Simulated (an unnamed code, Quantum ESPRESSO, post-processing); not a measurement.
# 1T-TiO2, 2 layers, AB stacking in a field-effect set-up, part 5 of 9

How rigid are the bands of 1T-TiO2, 2 layers, AB stacking under field-effect doping?

Quantum ESPRESSO 7.5; plane-wave DFT, PBE, GBRV ultrasoft pseudopotentials; geometry by the unnamed code with PAW datasets.

So far. Step 7 (Self-consistent run: charge -0.0155 e against a gate): The run needed 17 iterations to bring the estimated error under 1e-07 Ry. Step 8 (Valence density): The density integrates to 48.016 electrons, as the 48.02 of the input ask.

### 11. Self-consistent run: charge -0.0465 e against a gate

g2.in reads:

```
&control
  prefix = 'g2'
  outdir = './out'
  pseudo_dir = './pseudo'
  calculation = 'scf'
  tprnfor = .true.
  tefield = .true.
  dipfield = .true.
  gate = .true.
/
&system
  ibrav = 0
  nat = 6
  ntyp = 2
  ecutwfc = 40
  ecutrho = 200
  occupations = 'smearing'
  smearing = 'fd'
  degauss = 0.004
  edir = 3
  emaxpos = 0.179911
  eopreg = 0.01
  eamp = 0.0
  zgate = 0.191911
  block = .true.
  block_1 = 0.125735
  block_2 = 0.258087
  block_height = 2.0
  tot_charge = -0.0465
  nbnd = 30
/
&electrons
  conv_thr = 1e-07
  mixing_beta = 0.4
  electron_maxstep = 120
  mixing_mode = 'local-TF'
  startingpot = 'file'
/
ATOMIC_SPECIES
  O   15.9990  o_pbe_v1.2.uspp.F.UPF
  Ti  47.8670  ti_pbe_v1.4.uspp.F.UPF
CELL_PARAMETERS angstrom
  2.97899948869649 -0.00000000000000 -0.00000000000000
  -1.48949974434824 2.57988923507201 0.00000000000000
  -0.00000000000000 0.00000000000000 30.22238424610000
ATOMIC_POSITIONS crystal
  O   0.666666666667 0.333333333333 0.393906882657
  Ti  0.000000000000 0.000000000000 0.425961922492
  O   0.333333333333 0.666666666667 0.457777996127
  O   -0.000000000000 0.000000000000 0.542222005052
  Ti  0.333333333333 0.666666666667 0.574038074779
  O   0.666666666667 0.333333333333 0.606093118894
K_POINTS automatic
  12 12 1 0 0 0
```

On the command line:

```sh
$ cp -r out/g1.save out/g2.save
$ OMP_NUM_THREADS=1 mpirun -n 4 pw.x -nk 4 -in g2.in > g2.out
```

The program printed:

```text
[banner, memory and clock lines left out]
Program PWSCF v.7.5 starts
[...]
Message from routine setup:
[...]
number of electrons       =        48.05
     number of Kohn-Sham states=           30
     kinetic-energy cutoff     =      40.0000  Ry
     charge density cutoff     =     200.0000  Ry
[...]
number of k points=    19  Fermi-Dirac smearing, width (Ry)=  0.0040
[...]
Dense  grid:    74813 G-vectors     FFT dimensions: (  27,  27, 270)
[...]
The initial density is read from file :
[...]
negative rho (up, down):  8.291E-03 0.000E+00
[...]
Starting wfcs are   36 randomized atomic wfcs
[...]
negative rho (up, down):  8.795E-03 0.000E+00
[...]
estimated scf accuracy    <       0.05808725 Ry
[...]
negative rho (up, down):  1.043E-02 0.000E+00
[...]
estimated scf accuracy    <       0.03049211 Ry
[...]
negative rho (up, down):  1.252E-02 0.000E+00
[...]
estimated scf accuracy    <       0.01056358 Ry
[...]
negative rho (up, down):  1.414E-02 0.000E+00
[...]
estimated scf accuracy    <       0.00616529 Ry
[...]
negative rho (up, down):  1.243E-02 0.000E+00
[...]
estimated scf accuracy    <       0.00336276 Ry
[...]
negative rho (up, down):  1.202E-02 0.000E+00
[...]
estimated scf accuracy    <       0.00201056 Ry
[...]
negative rho (up, down):  1.022E-02 0.000E+00
[...]
estimated scf accuracy    <       0.00109588 Ry
[...]
negative rho (up, down):  9.775E-03 0.000E+00
[...]
estimated scf accuracy    <       0.00047583 Ry
[...]
negative rho (up, down):  9.225E-03 0.000E+00
[...]
estimated scf accuracy    <       0.00025637 Ry
[...]
negative rho (up, down):  8.901E-03 0.000E+00
[...]
estimated scf accuracy    <       0.00015681 Ry
[...]
negative rho (up, down):  8.835E-03 0.000E+00
[...]
estimated scf accuracy    <       0.00018939 Ry
[...]
negative rho (up, down):  8.622E-03 0.000E+00
[...]
estimated scf accuracy    <       0.00019095 Ry
[...]
negative rho (up, down):  8.432E-03 0.000E+00
[...]
estimated scf accuracy    <       0.00003191 Ry
[...]
negative rho (up, down):  8.399E-03 0.000E+00
[...]
estimated scf accuracy    <       0.00000918 Ry
[...]
negative rho (up, down):  8.336E-03 0.000E+00
[...]
estimated scf accuracy    <       0.00000360 Ry
[...]
negative rho (up, down):  8.338E-03 0.000E+00
[...]
estimated scf accuracy    <       0.00000087 Ry
[...]
negative rho (up, down):  8.338E-03 0.000E+00
[...]
estimated scf accuracy    <       0.00000089 Ry
[...]
negative rho (up, down):  8.312E-03 0.000E+00
[...]
estimated scf accuracy    <       0.00000082 Ry
[...]
negative rho (up, down):  8.309E-03 0.000E+00
[...]
estimated scf accuracy    <       0.00000090 Ry
[...]
negative rho (up, down):  8.289E-03 0.000E+00
[...]
estimated scf accuracy    <       0.00000041 Ry
[...]
negative rho (up, down):  8.283E-03 0.000E+00
[...]
estimated scf accuracy    <       0.00000023 Ry
[...]
negative rho (up, down):  8.250E-03 0.000E+00
[...]
Total length         56.5409 bohr
[...]
estimated scf accuracy    <       0.00000024 Ry
[...]
negative rho (up, down):  8.197E-03 0.000E+00
[...]
Computed dipole along edir(3) :
[...]
Dipole               -0.4990 Ry au,         -1.2683 Debye
        Dipole field         -0.0040 Ry au,
        Potential amp.        0.4524 Ry
        Total length         56.5409 bohr
[...]
the Fermi energy is    -0.5589 ev
!    total energy              =    -378.13053110 Ry
     estimated scf accuracy    <       0.00000007 Ry
     smearing contrib. (-TS)   =      -0.00057393 Ry
     internal energy E=F+TS    =    -378.12995717 Ry
[...]
one-electron contribution =   -5492.28715278 Ry
     hartree contribution      =    2751.08123077 Ry
     xc contribution           =     -65.28360352 Ry
     ewald contribution        =    2440.43988670 Ry
     electric field correction =       0.00199618 Ry
     gate field correction     =     -12.08231452 Ry
     convergence has been achieved in  23 iterations
     negative rho (up, down):  8.197E-03 0.000E+00
[...]
Total force =     0.020786     Total SCF correction =     0.000561
[...]
```

This step gave:

* Fermi energy: -0.5589 eV

### 12. Density by pp.x

g2.rho.in reads:

```
&inputpp
  prefix = 'g2'
  outdir = './out'
  filplot = 'g2.rho.dat'
  plot_num = 0
/
```

On the command line:

```sh
$ OMP_NUM_THREADS=1 mpirun -n 4 pp.x -in g2.rho.in > g2.rho.out
```

This step gave:

```
electrons by integration : 48.05 e
```

### 13. Electrostatic potential

The vacuum level is read from the electrostatic potential (plot_num = 11), averaged over planes.

g2.pot.in reads:

```
&inputpp
  prefix = 'g2'
  outdir = './out'
  filplot = 'g2.pot.dat'
  plot_num = 11
/
```

On the command line:

```sh
$ OMP_NUM_THREADS=1 mpirun -n 4 pp.x -in g2.pot.in > g2.pot.out
```

### 14. Bands along a path: charge -0.0465 e against a gate

g2.bands.in reads:

```
&control
  prefix = 'g2.bands'
  outdir = './out'
  pseudo_dir = './pseudo'
  calculation = 'bands'
  tefield = .true.
  dipfield = .true.
  gate = .true.
/
&system
  ibrav = 0
  nat = 6
  ntyp = 2
  ecutwfc = 40
  ecutrho = 200
  occupations = 'smearing'
  smearing = 'fd'
  degauss = 0.004
  edir = 3
  emaxpos = 0.179911
  eopreg = 0.01
  eamp = 0.0
  zgate = 0.191911
  block = .true.
  block_1 = 0.125735
  block_2 = 0.258087
  block_height = 2.0
  tot_charge = -0.0465
  nbnd = 30
/
&electrons
  conv_thr = 1e-07
  mixing_beta = 0.4
  electron_maxstep = 120
  mixing_mode = 'local-TF'
/
ATOMIC_SPECIES
  O   15.9990  o_pbe_v1.2.uspp.F.UPF
  Ti  47.8670  ti_pbe_v1.4.uspp.F.UPF
CELL_PARAMETERS angstrom
  2.97899948869649 -0.00000000000000 -0.00000000000000
  -1.48949974434824 2.57988923507201 0.00000000000000
  -0.00000000000000 0.00000000000000 30.22238424610000
ATOMIC_POSITIONS crystal
  O   0.666666666667 0.333333333333 0.393906882657
  Ti  0.000000000000 0.000000000000 0.425961922492
  O   0.333333333333 0.666666666667 0.457777996127
  O   -0.000000000000 0.000000000000 0.542222005052
  Ti  0.333333333333 0.666666666667 0.574038074779
  O   0.666666666667 0.333333333333 0.606093118894
K_POINTS crystal_b
4
  0.0000000000 0.0000000000 0.0000000000 14
  0.5000000000 0.0000000000 0.0000000000 14
  0.3333333333 0.3333333333 0.0000000000 14
  0.0000000000 0.0000000000 0.0000000000 1
```

On the command line:

```sh
$ cp -r out/g2.save out/g2.bands.save
$ cp out/g2.xml out/g2.bands.xml
$ OMP_NUM_THREADS=1 mpirun -n 4 pw.x -nk 4 -in g2.bands.in > g2.bands.out
```

The program printed:

```text
[banner, memory and clock lines left out]
Program PWSCF v.7.5 starts
[citation notice left out]

[...]
Message from routine setup:
[...]
bravais-lattice index     =            0
     lattice parameter (alat)  =       5.6295  a.u.
     unit-cell volume          =    1567.4612 (a.u.)^3
     number of atoms/cell      =            6
     number of atomic types    =            2
     number of electrons       =        48.05
     number of Kohn-Sham states=           30
     kinetic-energy cutoff     =      40.0000  Ry
     charge density cutoff     =     200.0000  Ry
     Exchange-correlation=  SLA  PW   PBX  PBC
                           (   1   4   3   4   0   0   0)

[...]
PseudoPot. # 1 for O  read from file:
     ./pseudo/o_pbe_v1.2.uspp.F.UPF
     Pseudo is Ultrasoft + core correction, Zval =  6.0
     Generated by new atomic code, or converted to UPF format
     Using radial grid of  737 points,  5 beta functions with:
                l(1) =   0
                l(2) =   0
                l(3) =   1
                l(4) =   1
                l(5) =   2
     Q(r) pseudized with  8 coefficients,  rinner =    0.900   0.900   0.900
                                                       0.900   0.900

     PseudoPot. # 2 for Ti read from file:
     ./pseudo/ti_pbe_v1.4.uspp.F.UPF
     Pseudo is Ultrasoft + core correction, Zval = 12.0
     Generated by new atomic code, or converted to UPF format
     Using radial grid of  851 points,  6 beta functions with:
                l(1) =   0
                l(2) =   0
                l(3) =   1
                l(4) =   1
                l(5) =   2
                l(6) =   2
     Q(r) pseudized with  6 coefficients,  rinner =    1.000   1.000   1.000
                                                       1.000   1.000

     atomic species   valence    mass     pseudopotential
     O                 6.00    15.99900     O ( 1.00)
     Ti               12.00    47.86700     Ti( 1.00)

      6 Sym. Ops. (no inversion) found ( 6 have fractional translation)

                                    s                        frac. trans.

      isym =  1     identity

 cryst.   s( 1) = (     1          0          0      )
                  (     0          1          0      )
                  (     0          0          1      )

 cart.    s( 1) = (  1.0000000  0.0000000  0.0000000 )
                  (  0.0000000  1.0000000  0.0000000 )
                  (  0.0000000  0.0000000  1.0000000 )

      isym =  2     120 deg rotation - cryst. axis [0,0,1]

 cryst.   s( 2) = (     0          1          0      )
                  (    -1         -1          0      )
                  (     0          0          1      )

 cart.    s( 2) = ( -0.5000000 -0.8660254  0.0000000 )
                  (  0.8660254 -0.5000000  0.0000000 )
                  (  0.0000000  0.0000000  1.0000000 )

      isym =  3     120 deg rotation - cryst. axis [0,0,-1]

 cryst.   s( 3) = (    -1         -1          0      )
                  (     1          0          0      )
                  (     0          0          1      )

 cart.    s( 3) = ( -0.5000000  0.8660254  0.0000000 )
                  ( -0.8660254 -0.5000000  0.0000000 )
                  (  0.0000000  0.0000000  1.0000000 )

      isym =  4     inv. 180 deg rotation - cart. axis [1,0,0]

 cryst.   s( 4) = (    -1          0          0      )
                  (     1          1          0      )
                  (     0          0          1      )

 cart.    s( 4) = ( -1.0000000  0.0000000  0.0000000 )
                  (  0.0000000  1.0000000  0.0000000 )
                  (  0.0000000  0.0000000  1.0000000 )

      isym =  5     inv. 180 deg rotation - cryst. axis [0,1,0]

 cryst.   s( 5) = (     1          1          0      )
                  (     0         -1          0      )
                  (     0          0          1      )

 cart.    s( 5) = (  0.5000000  0.8660254  0.0000000 )
                  (  0.8660254 -0.5000000  0.0000000 )
                  (  0.0000000  0.0000000  1.0000000 )

      isym =  6     inv. 180 deg rotation - cryst. axis [1,1,0]

 cryst.   s( 6) = (     0         -1          0      )
                  (    -1          0          0      )
                  (     0          0          1      )

 cart.    s( 6) = (  0.5000000 -0.8660254  0.0000000 )
                  ( -0.8660254 -0.5000000  0.0000000 )
                  (  0.0000000  0.0000000  1.0000000 )

[...]
number of k points=    43  Fermi-Dirac smearing, width (Ry)=  0.0040
[...]
Dense  grid:    74813 G-vectors     FFT dimensions: (  27,  27, 270)

     Smooth grid:    53593 G-vectors     FFT dimensions: (  24,  24, 240)

     Adding charged plate to compensate the charge of the system - add_gatefield
     see PRB 89, 245406 (2014), works only for 2D systems perpendicular to z
                                i.e. 3rd lattice vector is (0,0,c)

        prefactor of the potential in [Ha a.u.]:    -0.010645
               position of the gate within cell:     0.19191
         ion-gate + gate-gate contribution to the total energy:   -12.082315
                         gate-gate contribution:     0.004712

        Adding potential to prevent charge spilling into region of the gate
        Potential is linearly increased and decreased within the first/last eopreg of block_size
        block_size =  0.13235 in units of unit cell length
        block_height =  2.00000 in Ry

     Check: negative core charge=   -0.000002

     The potential is recalculated from file :
     ./out/g2.bands.save/charge-density

     negative rho (up, down):  8.197E-03 0.000E+00

     Adding external electric field

     Computed dipole along edir(3) :
        Elec. dipole         -4.0704 Ry au,        -10.3460 Debye
        Ion. dipole          -4.0744 Ry au,        -10.3561 Debye
        Dipole               -0.4990 Ry au,         -1.2683 Debye
        Dipole field         -0.0040 Ry au,

        Potential amp.        0.4524 Ry
        Total length         56.5409 bohr

     Starting wfcs are   36 randomized atomic wfcs

     Band Structure Calculation
     Davidson diagonalization with overlap

     Computing kpt #:     1  of    11 on this pool

     Computing kpt #:     2  of    11 on this pool

     Computing kpt #:     3  of    11 on this pool

     Computing kpt #:     4  of    11 on this pool

     Computing kpt #:     5  of    11 on this pool

     Computing kpt #:     6  of    11 on this pool

     Computing kpt #:     7  of    11 on this pool

     Computing kpt #:     8  of    11 on this pool

     Computing kpt #:     9  of    11 on this pool

     Computing kpt #:    10  of    11 on this pool

     Computing kpt #:    11  of    11 on this pool

     ethr =  2.08E-10,  avg # of iterations = 31.3

     End of band structure calculation

          k = 0.0000 0.0000 0.0000 (  6715 PWs)   bands (ev):

   -59.5760 -59.4519 -35.8591 -35.7304 -35.5701 -35.5701 -35.4416 -35.4416
   -20.8027 -20.5780 -19.0206 -18.7718  -7.2994  -6.9943  -6.9943  -6.8082
    -6.8082  -6.6930  -4.3265  -3.5675  -3.5675  -3.5103  -3.3546  -3.3546
    -0.5741  -0.5741  -0.4276  -0.4276   1.1076   1.2975

          k = 0.0357 0.0206 0.0000 (  6729 PWs)   bands (ev):

   -59.5750 -59.4510 -35.8575 -35.7287 -35.5781 -35.5716 -35.4496 -35.4431
   -20.7852 -20.5607 -19.0291 -18.7810  -7.2836  -7.0091  -6.9808  -6.8181
    -6.7946  -6.6684  -4.2901  -3.6439  -3.5980  -3.4944  -3.4123  -3.3852
    -0.5536  -0.5412  -0.4062  -0.3942   1.1032   1.2925

[...]
```

Numbers from this step:

* valence top, on the run's zero: -3.132 eV
* conduction bottom, on the run's zero: -0.5741 eV
* gap by band count: 2.558 eV

Band numbers count within the set of bands kept for display. The electronic bands at the labelled points (eV, zero at the Fermi level; # counts the bands kept):

| point | #9 | #10 | #11 | #12 | #13 | #14 | #15 | #16 |
| --- | --- | --- | --- | --- | --- | --- | --- | --- |
| Γ | -3.01 | -2.95 | -2.80 | -2.80 | -0.02 | -0.02 | 0.13 | 0.13 |
| halfway | -3.83 | -3.61 | -2.92 | -2.62 | 0.34 | 0.53 | 0.84 | 0.99 |
| M | -4.03 | -3.81 | -3.53 | -3.24 | 0.16 | 0.42 | 1.05 | 1.11 |
| halfway | -4.28 | -4.04 | -3.67 | -3.30 | 0.26 | 0.47 | 1.12 | 1.18 |
| K | -4.24 | -4.05 | -3.76 | -3.62 | 0.20 | 0.35 | 1.25 | 1.28 |
| halfway | -4.32 | -4.12 | -2.86 | -2.63 | 0.67 | 0.79 | 0.84 | 0.97 |
| Γ | -3.01 | -2.95 | -2.80 | -2.80 | -0.02 | -0.02 | 0.13 | 0.13 |

An edge by band count lies at the Fermi level or within reach of the smearing, so that band is partly filled.

Along this path the valence top lies between K and Γ and the conduction bottom at Γ.

### 15. Induced charge

The planar mean oscillates, so the rows of the table below give means over windows of 1 Å about each position, cut where the curve ends. Its maxima inside the range that stand out by 2 % of the span (Å: e/Å³): 11.3: 0.00408, 12.1: 0.00202, 13.2: 7.9e-4, 15.8: 3.7e-4. Its minima: 11.9: 0.00163, 12.9: -8.0e-4, 14.3: -5.4e-4, 17.3: -8.3e-5.

The planar mean by z; means over each step:

z (Å), planar mean (e/Å³) and a bar from the least value:
```
        7    0.00000 ##
        8    0.00000 ##
        9    0.00007 ##
       10    0.00064 #######
       11    0.00311 ##############################
       12    0.00183 ##################
       13    0.00031 ####
       14   -0.00017 
       15   -0.00013 
       16    0.00027 ####
       17    0.00008 ##
       18    0.00003 ##
       19   -0.00001 #
       20    0.00000 ##
       21    0.00000 ##
```

The running integral, electrons below z by z:

```
z (Å)  running integral, electrons below z (e/Å²)
    7                                     -3.4e-8
    8                                      7.4e-7
    9                                      2.3e-5
   10                                      2.6e-4
   11                                     0.00211
   12                                     0.00497
   13                                     0.00569
   14                                     0.00601
   15                                     0.00563
   16                                     0.00585
   17                                     0.00603
   18                                     0.00605
   19                                     0.00605
   20                                     0.00605
   21                                     0.00605
   22                                     0.00605
   23                                     0.00605
   24                                     0.00605
   25                                     0.00605
   26                                     0.00605
   27                                     0.00605
   28                                     0.00605
   29                                     0.00605
   30                                     0.00605
```

(Part 5 of 9 ends here.)

[Logs are printed without paths, hosts, clocks, repeated set-up lines and the standing remarks that a program may print on its own settings, such as how far it seeks lower states.]

[Hosts, paths, dates, database ids (printed as entryN), source tags and the programs' standing remarks are cut or masked in the printed files.]

[Maps of the electrostatic potential energy from the unnamed code leave out the sawtooth potential of an applied field or a dipole correction, so their vacuum need not be flat; planar profiles and work functions include it.]
